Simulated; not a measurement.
# Simulated STM of Pt(110)-(3x1)-Ag surface alloy, part 3 of 3

What would an STM show on Pt(110)-(3x1)-Ag surface alloy at several biases?

Plane-wave DFT, PBE, built-in PAW (the session's first sound run).

So far, work function, upper face (eV): step 2 (relaxing the slab) 4.95; step 3 (images and spectra) 4.96.

## 4. Varying the input

Level of this step: plane-wave DFT, PBE, built-in PAW; Tersoff-Hamann images.

A run with a changed input: it repeats the earlier run that gave the images with kpoints.mp_grid.grid from [16, 8, 1] to [4, 2, 1]; its output block differs too.

Input file input.yaml:

```yaml
crystal:
  lattice:
    - [3.92, 0.0, 0.0]
    - [0.0, 8.3155757468, 0.0]
    - [0.0, 0.0, 22.9877171645]
  atoms:
    - { symbol: Pt, position: [0.0, 1.7e-09, 0.3697626841] }
    - { symbol: Pt, position: [0.0, 0.3333333317, 0.3697626841] }
    - { symbol: Pt, position: [0.0, 0.6666666667, 0.3697626841] }
    - { symbol: Pt, position: [0.5, 0.1666666667, 0.4300526764] }
    - { symbol: Pt, position: [0.5, 0.5000000017, 0.4300526764] }
    - { symbol: Pt, position: [0.5, 0.8333333317, 0.4300526764] }
    - { symbol: Pt, position: [0.0, -0.0014304019, 0.4911597246] }
    - { symbol: Pt, position: [0.0, 0.3347637353, 0.4911597246] }
    - { symbol: Pt, position: [0.0, 0.6666666667, 0.4962582378] }
    - { symbol: Pt, position: [0.5, 0.1666666667, 0.5560435444] }
    - { symbol: Pt, position: [0.5, 0.5033803578, 0.5591671667] }
    - { symbol: Pt, position: [0.5, 0.8299529755, 0.5591671667] }
    - { symbol: Pt, position: [0.0, 0.0025655022, 0.6100709306] }
    - { symbol: Pt, position: [0.0, 0.3307678311, 0.6100709306] }
    - { symbol: Ag, position: [0.0, 0.6666666667, 0.6278546183] }
kpoints:
  mp_grid: { grid: [4, 2, 1] }
hamiltonian:
  xc: pbe
scf:
  occupations: { method: fermi_dirac, width: 0.05 }
  convergence: { dr2_threshold: 1.0e-09 }
  n_extra_bands: 30
efield:
  axis: 3
  dipole_correction: true
  ramp_position: 0.97
  ramp_width: 0.06
output:
  band_densities: [{ e_range: [-0.5, 0] }, { e_range: [0, 0.5] }]
  write_potential: true
  write_density: true
  volumetric_format: npy
```

Started as:

```bash
$ dft run input.yaml --threads 4 --pin off --max-ram 6144MiB --backend cpu --events-out ev --progress --plain --runs-dir out
```

Numbers of over 12 decimals in the logs are rounded to 6 here.

Log:

```text
[...]
Crystal: 15 atoms, lattice volume = 749.332 Å³
Basis set: ecut = 420 eV, 14683 PW (Γ)
Bands: 166, of which v1, the nominal top of the filled ones, is band 136 counted from 1 (135 counted from 0)
Symmetry: 4 space group operations
[...]
k-points: 6 of 8
[...]
SCF iter   1: F=—  HF=-182906.039641 eV  |F-HF|=—  |Δ(HF+E_count)|=         —  Δρ=9.16e-3  dr2=5.19e0  ethr=1.77e-3  p=0.034 e·Å  D=8.29e-3 V/Å  ΔV_dip=-0.19 eV  dr2_dipole=1.30e0  V_vac-E_F(+/−)=4.82/5.01 eV  ⟨swp⟩=7.7  Hψ=4057  notcnv=0  defer=59
[...]
SCF iter  15: F=-182905.935632 eV  HF=-182905.935632 eV  |F-HF|=2.04e-10  |Δ(HF+E_count)|=  9.90e-10  Δρ=1.39e-7  dr2=3.88e-10  ethr=1.00e-12  p=0.070 e·Å  D=1.69e-2 V/Å  ΔV_dip=-0.39 eV  dr2_dipole=1.90e-11  V_vac-E_F(+/−)=4.98/5.37 eV  ⟨swp⟩=14.5  Hψ=3217  notcnv=0
SCF 1 converged in 15 iterations: F = -182905.935632 eV  dr2 = 3.88e-10
[...]
SCF converged after 15 iterations
Free energy (F): -182905.935632 eV
[...]
Internal energy: -182905.722010 eV  (E = F + TS)
E sigma→0 (E₀):  -182905.828821 eV
Entropy (-TS):   -0.213622 eV (-14.241 meV/atom)
Fermi energy:    3.303640 eV
Dipole field:    D = 0.016852 V/Å  (p = 0.069784 e·Å, saw-weighted, corrected)
Work function:   Φ+ = 4.9842 eV   Φ− = 5.3716 eV
[...]
--- Band table (eV; the first three rows and the last of 6) ---
  k-point 0: bands = [... 132 lower, 3.0731, 3.1372, 3.1480, 3.1782, 3.3766, 3.4917, 3.5731, 3.6381, ... 26 higher]
  k-point 1: bands = [... 132 lower, 3.1669, 3.2280, 3.4275, 3.4639, 3.4920, 3.5020, 3.5695, 3.8712, ... 26 higher]
  k-point 2: bands = [... 132 lower, 3.0042, 3.0772, 3.2358, 3.2532, 3.2882, 3.3035, 3.4674, 3.5417, ... 26 higher]
  k-point 5: bands = [... 132 lower, 3.2288, 3.2598, 3.3356, 3.4682, 3.4726, 3.5135, 3.5296, 4.3027, ... 26 higher]
--- Band densities, each state counted as filled ---
  window                                       electrons  max residual (eV)  cut levels
  e_range: [-0.5, 0]                           15.250000             4.1e-6           0
  e_range: [0, 0.5]                             7.000000             7.2e-6           0
```

It took 14 s on 4 threads of Intel Xeon Platinum 8559C (Emerald Rapids), shared host; peak memory 2.3 GiB.

```tsv
quantity	this run	earlier run	difference
work function, upper face (eV)	4.984	4.955	0.029
work function, lower face (eV)	5.372	5.364	0.0073
dipole along the normal (e·Å)	0.06978	0.07371	-0.0039
decay constant at -0.5 V (Å⁻¹)	1.190	1.190	-5.5e-4
corrugation at -0.5 V, setpoint from 2.5 Å (Å)	0.6398	0.6133	0.027
decay constant at +0.5 V (Å⁻¹)	1.153	1.164	-0.010
corrugation at +0.5 V, setpoint from 2.5 Å (Å)	0.4941	0.5131	-0.019
```

What moves beyond 0.01 in its unit (for the dipole 0.5 % and 5e-5 e·Å, for corrugations under 0.1 Å a tenth of their size): dipole along the normal (-0.00392 e·Å), work function, upper face (+0.0291 eV), corrugation at -0.5 V, setpoint from 2.5 Å (+0.0266 Å), corrugation at +0.5 V, setpoint from 2.5 Å (-0.019 Å) and decay constant at +0.5 V (-0.0102 Å⁻¹).

The change shows in the results, which are not taken further.

## 5. Varying the input: scf.mixing.preconditioner = "ldos"

Another changed input: it repeats the earlier run that gave the images with scf.mixing.preconditioner to ldos; its output block differs too.

input.yaml, as its differences from that of step 4:

```diff
@@ -22,3 +22,3 @@
 kpoints:
-  mp_grid: { grid: [4, 2, 1] }
+  mp_grid: { grid: [16, 8, 1] }
 hamiltonian:
@@ -29,2 +29,3 @@
   n_extra_bands: 30
+  mixing: { preconditioner: ldos }
 efield:
```

Log:

```text
[...]
Crystal: 15 atoms, lattice volume = 749.332 Å³
Basis set: ecut = 420 eV, 14683 PW (Γ)
Bands: 166, of which v1, the nominal top of the filled ones, is band 136 counted from 1 (135 counted from 0)
Symmetry: 4 space group operations
[...]
k-points: 45 of 128
[...]
SCF iter   1: F=—  HF=-182905.789589 eV  |F-HF|=—  |Δ(HF+E_count)|=         —  Δρ=9.16e-3  dr2=5.74e0  ethr=1.77e-3  p=0.034 e·Å  D=8.29e-3 V/Å  ΔV_dip=-0.19 eV  dr2_dipole=1.51e0  V_vac-E_F(+/−)=4.81/5.00 eV  ⟨swp⟩=7.9  Hψ=31116  notcnv=0  defer=355
[...]
SCF iter  14: F=-182905.671601 eV  HF=-182905.671601 eV  |F-HF|=5.82e-11  |Δ(HF+E_count)|=   2.59e-9  Δρ=2.34e-7  dr2=8.95e-10  ethr=1.00e-12  p=0.074 e·Å  D=1.78e-2 V/Å  ΔV_dip=-0.41 eV  dr2_dipole=2.40e-12  V_vac-E_F(+/−)=4.96/5.36 eV  ⟨swp⟩=15.5  Hψ=28980  notcnv=0
SCF 1 converged in 14 iterations: F = -182905.671601 eV  dr2 = 8.95e-10
[...]
SCF converged after 14 iterations
Free energy (F): -182905.671601 eV
[...]
Internal energy: -182905.443926 eV  (E = F + TS)
E sigma→0 (E₀):  -182905.557763 eV
Entropy (-TS):   -0.227674 eV (-15.178 meV/atom)
Fermi energy:    3.319715 eV
Dipole field:    D = 0.017799 V/Å  (p = 0.073707 e·Å, saw-weighted, corrected)
Work function:   Φ+ = 4.9551 eV   Φ− = 5.3643 eV
[...]
--- Band table (eV; the first three rows and the last of 45) ---
  k-point 0: bands = [... 132 lower, 3.0727, 3.1281, 3.1467, 3.1838, 3.3609, 3.4986, 3.5837, 3.6435, ... 26 higher]
  k-point 1: bands = [... 132 lower, 3.1352, 3.2023, 3.2215, 3.4248, 3.4552, 3.5305, 3.5836, 3.6089, ... 26 higher]
  k-point 2: bands = [... 132 lower, 3.2443, 3.2471, 3.2914, 3.4161, 3.4872, 3.5399, 3.7749, 3.8260, ... 26 higher]
  k-point 44: bands = [... 132 lower, 3.2258, 3.2551, 3.3410, 3.4652, 3.4769, 3.4985, 3.5294, 4.3083, ... 26 higher]
--- Band densities, each state counted as filled ---
  window                                       electrons  max residual (eV)  cut levels
  e_range: [-0.5, 0]                           14.828125             3.5e-6           0
  e_range: [0, 0.5]                             8.875000             6.9e-5           0
```

Wall time 1.9 min (4 threads); peak memory 4.9 GiB; 7.4 min of CPU time.

Tip height over the top atom over a1 and a2. Constant current at the density 2.863e-04 e/Å^3, sample bias -0.5 V.

Ten even steps from '_' (2.11 Å) to '@' (2.70 Å), each cell a mean:
```
@@@@@@@@@@%%####**++==----::::----==++**####%%@@@@@@@@
@@@@@@@@%%%%##**++====--::::::::--====++**##%%%%@@@@@@
%%%%%%%%####****++==--::........::--==++****####%%%%%%
%%%%%%####****++==--::....____....::--==++****####%%%%
%%%%%%%%####**++==--::....____....::--==++**####%%%%%%
@@@@@@%%%%####**++==--::........::--==++**####%%%%@@@@
@@@@@@@@%%%%##**++==--::::....::::--==++**##%%%%@@@@@@
@@@@@@@@%%%%##**++==--::::....::::--==++**##%%%%@@@@@@
@@@@%%%%%%##****++==--::........::--==++****##%%%%%%@@
%%%%%%%%####**++==--::....____....::--==++**####%%%%%%
%%%%%%####****++==--::....____....::--==++****####%%%%
%%%%%%%%####****++==--::........::--==++****####%%%%%%
@@@@@@@@%%%%##**++++==--::::::::--==++++**##%%%%@@@@@@
@@@@@@@@@@%%####**++==----::::----==++**####%%@@@@@@@@
@@@@@@@@@@%%####**++==--::::::::--==++**####%%@@@@@@@@
@@@@@@%%%%%%##**++==----::....::----==++**##%%%%%%@@@@
%%%%%%%%####**++==--::::..____..::::--==++**####%%%%%%
########****++==----::..________..::----==++****######
########****++====--::..________..::--====++****######
%%%%%%%%####**++==----::..____..::----==++**####%%%%%%
@@@@@@%%%%%%##**++==----::....::----==++**##%%%%%%@@@@
@@@@@@@@@@%%####**++==----::::----==++**####%%@@@@@@@@
```
Columns: a1 from 0 to 0.963; rows upwards: a2 from 0 to 0.967.

Tip height over the top atom over a1 and a2. Constant current at the density 2.894e-04 e/Å^3, sample bias +0.5 V.

Ten even steps from '_' (2.20 Å) to '@' (2.70 Å), each cell a mean:
```
@@@@@@@@%%%%##**++++==--::::::::--==++++**##%%%%@@@@@@
@@@@@@%%%%####**++==--::........::--==++**####%%%%@@@@
%%%%%%%%####**++==--::....____....::--==++**####%%%%%%
%%%%####****++==--::....________....::--==++****####%%
%%######****++==--::....________....::--==++****######
%%%%%%####**++++==--::..________..::--==++++**####%%%%
%%%%%%####****++==--::....____....::--==++****####%%%%
%%%%%%####****++==--::....____....::--==++****####%%%%
%%%%######**++====--::..________..::--====++**######%%
%%######****++==--::....________....::--==++****######
%%%%####****++==--::....________....::--==++****####%%
%%%%%%%%####**++==--::....____....::--==++**####%%%%%%
@@@@@@%%%%####**++==--::::....::::--==++**####%%%%@@@@
@@@@@@@@%%%%##**++++==--::::::::--==++++**##%%%%@@@@@@
@@@@@@@@%%%%##**++++==--::::::::--==++++**##%%%%@@@@@@
@@@@@@%%%%##****++==--::::....::::--==++****##%%%%@@@@
%%%%######**++++==--::....____....::--==++++**######%%
######****++++==--::....________....::--==++++****####
######****++++==--::....________....::--==++++****####
%%%%%%####****++==--::............::--==++****####%%%%
@@@@@@%%%%####**++==--::::....::::--==++**####%%%%@@@@
@@@@@@@@%%%%##**++++==--::::::::--==++++**##%%%%@@@@@@
```
Columns: a1 from 0 to 0.963; rows upwards: a2 from 0 to 0.967.

```tsv
quantity	this run	earlier run	difference
work function, upper face (eV)	4.955	4.955	8.5e-10
work function, lower face (eV)	5.364	5.364	-6.7e-10
dipole along the normal (e·Å)	0.07371	0.07371	-2.7e-10
decay constant at -0.5 V (Å⁻¹)	1.190	1.190	-7.3e-10
corrugation at -0.5 V, setpoint from 2.5 Å (Å)	0.6133	0.6133	3.7e-11
decay constant at +0.5 V (Å⁻¹)	1.164	1.164	-1.9e-7
corrugation at +0.5 V, setpoint from 2.5 Å (Å)	0.5131	0.5131	1.3e-7
```

Nothing in the table moves by 0.01 in its unit (for the dipole 0.5 % and 5e-5 e·Å).

## 6. Summary of results

```
work function                                                         : 4.96 eV
filled states, sample bias -0.1 V, setpoint the mean density at 2.5 Å : corrugation 0.70 Å, highest over Pt
filled states, sample bias -0.1 V, setpoint the mean density at 4 Å   : corrugation 0.26 Å, highest over Pt
filled states, sample bias -0.5 V, setpoint the mean density at 2.5 Å : corrugation 0.61 Å, highest over Pt
filled states, sample bias -0.5 V, setpoint the mean density at 4 Å   : corrugation 0.28 Å, highest over Ag
filled states, sample bias -1 V, setpoint the mean density at 2.5 Å   : corrugation 0.69 Å, highest over Ag
filled states, sample bias -1 V, setpoint the mean density at 4 Å     : corrugation 0.33 Å, highest over Ag
empty states, sample bias +0.1 V, setpoint the mean density at 2.5 Å  : corrugation 0.63 Å, highest over Pt
empty states, sample bias +0.1 V, setpoint the mean density at 4 Å    : corrugation 0.22 Å, highest over Pt
empty states, sample bias +0.5 V, setpoint the mean density at 2.5 Å  : corrugation 0.51 Å, highest over Pt
empty states, sample bias +0.5 V, setpoint the mean density at 4 Å    : corrugation 0.18 Å, highest over Pt
empty states, sample bias +1 V, setpoint the mean density at 2.5 Å    : corrugation 0.49 Å, highest over Ag
empty states, sample bias +1 V, setpoint the mean density at 4 Å      : corrugation 0.23 Å, highest over Ag
```

The bright spots lie over Pt or, by bias and height, over Ag in the filled states and over Pt or, by bias and height, over Ag in the empty states, with corrugations from 0.18 to 0.70 Å. Between 3 and 5 Å the density falls as exp(−2κz) with κ from 1.16 to 1.21 Å⁻¹, so the current drops by a factor of 10 to 11 per ångström. Windows of 0.1 eV or less hold few states of the mesh, so their images are sensitive to sampling. The Tersoff-Hamann model takes an s-wave tip and leaves out forces between tip and sample. Images nearer than 3 Å are at the edge of what it can describe. The in-plane cell was held at the value typed in, not relaxed. Spin-orbit coupling is left out, which matters for the bands of elements this heavy.

[Logs are printed without paths, hosts, clocks, repeated set-up lines and the standing remarks that a program may print on its own settings, such as how far it seeks lower states.]

[Hosts, paths, dates, database ids (printed as entryN), source tags and the programs' standing remarks are cut or masked in the printed files.]
